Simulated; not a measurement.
# How CdS(110) slab, H on both faces changes with atomic planes

How do forces, levels, charges and cost change as the structure grows and the share of atoms at its surface or edge shifts?

Computed with an electronic-structure code: Kohn-Sham DFT, PBE, PAW (set soft_2). Every run is a single point, with the atoms held where the recipe put them (cutoff of the plane-wave runs 420 eV, fermi-dirac smearing of 0.025 eV).

First member: zinc-blende CdS (a = 5.818 Å), (110) slab of 2 atomic planes, 5 x 3 surface cells, H on the broken bonds of both faces, 12 Å of vacuum; displaced by a Gaussian of 0.02 Å.

Last member: zinc-blende CdS (a = 5.818 Å), (110) slab of 10 atomic planes, 5 x 3 surface cells, H on the broken bonds of both faces, 12 Å of vacuum; displaced by a Gaussian of 0.02 Å.

The members:

```csv
atomic planes,reduced formula,atoms,valence electrons,k-mesh,basis
2,CdH2S,120,840,1×1×1,plane waves
3,Cd3H4S3,150,1230,1×1×1,plane waves
4,CdHS,180,1620,1×1×1,plane waves
5,Cd5H4S5,210,2010,1×1×1,plane waves
6,Cd3H2S3,240,2400,1×1×1,plane waves
8,Cd2HS2,300,3180,1×1×1,plane waves
10,Cd5H2S5,360,3960,1×1×1,plane waves
```

The input of the first member, without its atom lines; other members have their own cell and atoms, and may differ in mesh, basis and outputs:

```yaml
crystal:
  lattice:
    - [20.56974, 0.0, 0.0]
    - [0.0, 17.454, 0.0]
    - [0.0, 0.0, 16.83306]
  atoms:
    [... 120 lines ...]
kpoints:
  mp_grid: { grid: [1, 1, 1] }
hamiltonian:
  xc: pbe
scf:
  occupations: { method: fermi_dirac, width: 0.025 }
output:
  forces: true
  populations: true
  dos:
    method: { smearing: { sigma: 0.08 } }
    de: 0.1
    projected:
      site_lists:
        Cd: [Cd]
        H: [H]
        S: [S]
        slab: [0, 1, 2, 3, 4, 5, 6, 7, 8, 9, 10, 11, 12, 13, 14, 15, 16, 17, 18, 19, 20, 21, 22, 23, 24, 25, 26, 27, 28, 29, 30, 31, 32, 33, 34, 35, 36, 37, 38, 39, 40, 41, 42, 43, 44, 45, 46, 47, 48, 49, 50, 51, 52, 53, 54, 55, 56, 57, 58, 59]
        hydrogen: [60, 61, 62, 63, 64, 65, 66, 67, 68, 69, 70, 71, 72, 73, 74, 75, 76, 77, 78, 79, 80, 81, 82, 83, 84, 85, 86, 87, 88, 89, 90, 91, 92, 93, 94, 95, 96, 97, 98, 99, 100, 101, 102, 103, 104, 105, 106, 107, 108, 109, 110, 111, 112, 113, 114, 115, 116, 117, 118, 119]
  eigenvalues: true
```

Results; charges are mean Löwdin charges in e:

```
atomic planes  r.m.s. force (eV/Å)  gap (eV)   q(S)  q(Cd)   q(H)
            2                0.608                3.08  -0.64  +1.22  -0.15
            3                0.569                2.05  -0.79  +1.24  -0.15
            4                0.529                2.00  -0.86  +1.25  -0.15
            5                0.461                1.66  -0.91  +1.25  -0.15
            6                0.448                1.56  -0.93  +1.26  -0.15
            8                0.374                1.35  -0.97  +1.26  -0.15
           10                0.365                1.28  -0.99  +1.26  -0.15
```

The gap is that between the highest filled and lowest empty Kohn-Sham level on the run's k-points; surface or edge levels can set it, and semilocal functionals tend to put gaps under measured ones. The projection misses up to 0.088 e an atom, so the charges add up to more than the cell's charge. Each mean runs over all atoms of an element, whatever their surroundings.

Bonds in each cell, which the recipe sets and DFT didn't move; cutoffs follow each cell's own g(r) within set bounds (mean length in Å, and neighbours of the second kind about the first):

| atomic planes | Cd-S length | Cd-S count | Cd-H length | Cd-H count |
| --- | --- | --- | --- | --- |
| 2 | 2.521 | 3.00 | 1.704 | 1.00 |
| 3 | 2.518 | 3.33 | 1.708 | 0.67 |
| 4 | 2.520 | 3.50 | 1.691 | 0.50 |
| 5 | 2.520 | 3.60 | 1.700 | 0.40 |
| 6 | 2.519 | 3.67 | 1.698 | 0.33 |
| 8 | 2.519 | 3.75 | 1.708 | 0.25 |
| 10 | 2.520 | 3.80 | 1.700 | 0.20 |

Cost on 1 × NVIDIA GB200 with 32 threads of Arm Neoverse V2, shared host:

| atomic planes | atoms | basis | k-mesh | SCF cycles | time | host memory (GiB) | planned on the GPU (GiB) | Δ force from the first basis (meV/Å) |
| --- | --- | --- | --- | --- | --- | --- | --- | --- |
| 2 | 120 | plane waves | 1×1×1 | 8 | 2.6 s | 2.0 | 10 | - |
| 2 | 120 | support functions | 1×1×1 | 14 | 4.2 s | 1.9 | 6.3 | 2.2 |
| 3 | 150 | plane waves | 1×1×1 | 9 | 3.8 s | 2.1 | 14 | - |
| 3 | 150 | support functions | 1×1×1 | 13 | 5.2 s | 2.1 | 6.7 | 2.0 |
| 4 | 180 | plane waves | 1×1×1 | 9 | 4.6 s | 2.4 | 17 | - |
| 4 | 180 | support functions | 1×1×1 | 13 | 5.2 s | 2.0 | 7.9 | 1.8 |
| 5 | 210 | plane waves | 1×1×1 | 9 | 5.6 s | 2.4 | 22 | - |
| 5 | 210 | support functions | 1×1×1 | 18 | 7 s | 1.9 | 8.8 | 1.6 |
| 6 | 240 | plane waves | 1×1×1 | 9 | 7.1 s | 2.9 | 26 | - |
| 6 | 240 | support functions | 1×1×1 | 18 | 7.5 s | 2.1 | 9.9 | 1.5 |
| 8 | 300 | plane waves | 1×1×1 | 9 | 10 s | 4.0 | 37 | - |
| 8 | 300 | support functions | 1×1×1 | 18 | 9.5 s | 2.3 | 12 | 1.3 |
| 10 | 360 | plane waves | 1×1×1 | 9 | 14 s | 5.2 | 51 | - |
| 10 | 360 | support functions | 1×1×1 | 18 | 11 s | 2.6 | 14 | 1.2 |

Times include the outputs that each run asked for, on hosts shared with other jobs.

**Reading.** The gap goes steadily from 3.08 eV at 2 to 1.28 eV at 10 planes; some meshes are coarse and needn't hold the band edges. The mean charge on S goes steadily from -0.64 e at 2 to -0.99 e at 10 planes. With plane waves the wall time grows about as the 1.7 power of the atom count between 180 and 360 atoms. With support functions the wall time grows about as the 1.1 power of the atom count between 180 and 360 atoms. Runs this short hold fixed overheads, which flatten the slope. Support functions take 0.79 to 1.6 times the wall time of plane waves (the times hold unlike extra outputs). The r.m.s. force goes steadily from 0.61 eV/Å at 2 to 0.36 eV/Å at 10 planes. The composition changes with the cut, as the formulas show, and that bears on charges and levels too.

Caveats: Beside vacuum, support functions can miss their usual error bounds without a warning. Caps of real hydrogen don't mimic the fractional bonds of a polar compound, so surface states and strained caps may belong to the model. The random displacements of the recipe add to the forces of every member.

[Logs are printed without paths, hosts, clocks, repeated set-up lines and the standing remarks that a program may print on its own settings, such as how far it seeks lower states.]

[Hosts, paths, dates, database ids (printed as entryN), source tags and the programs' standing remarks are cut or masked in the printed files.]
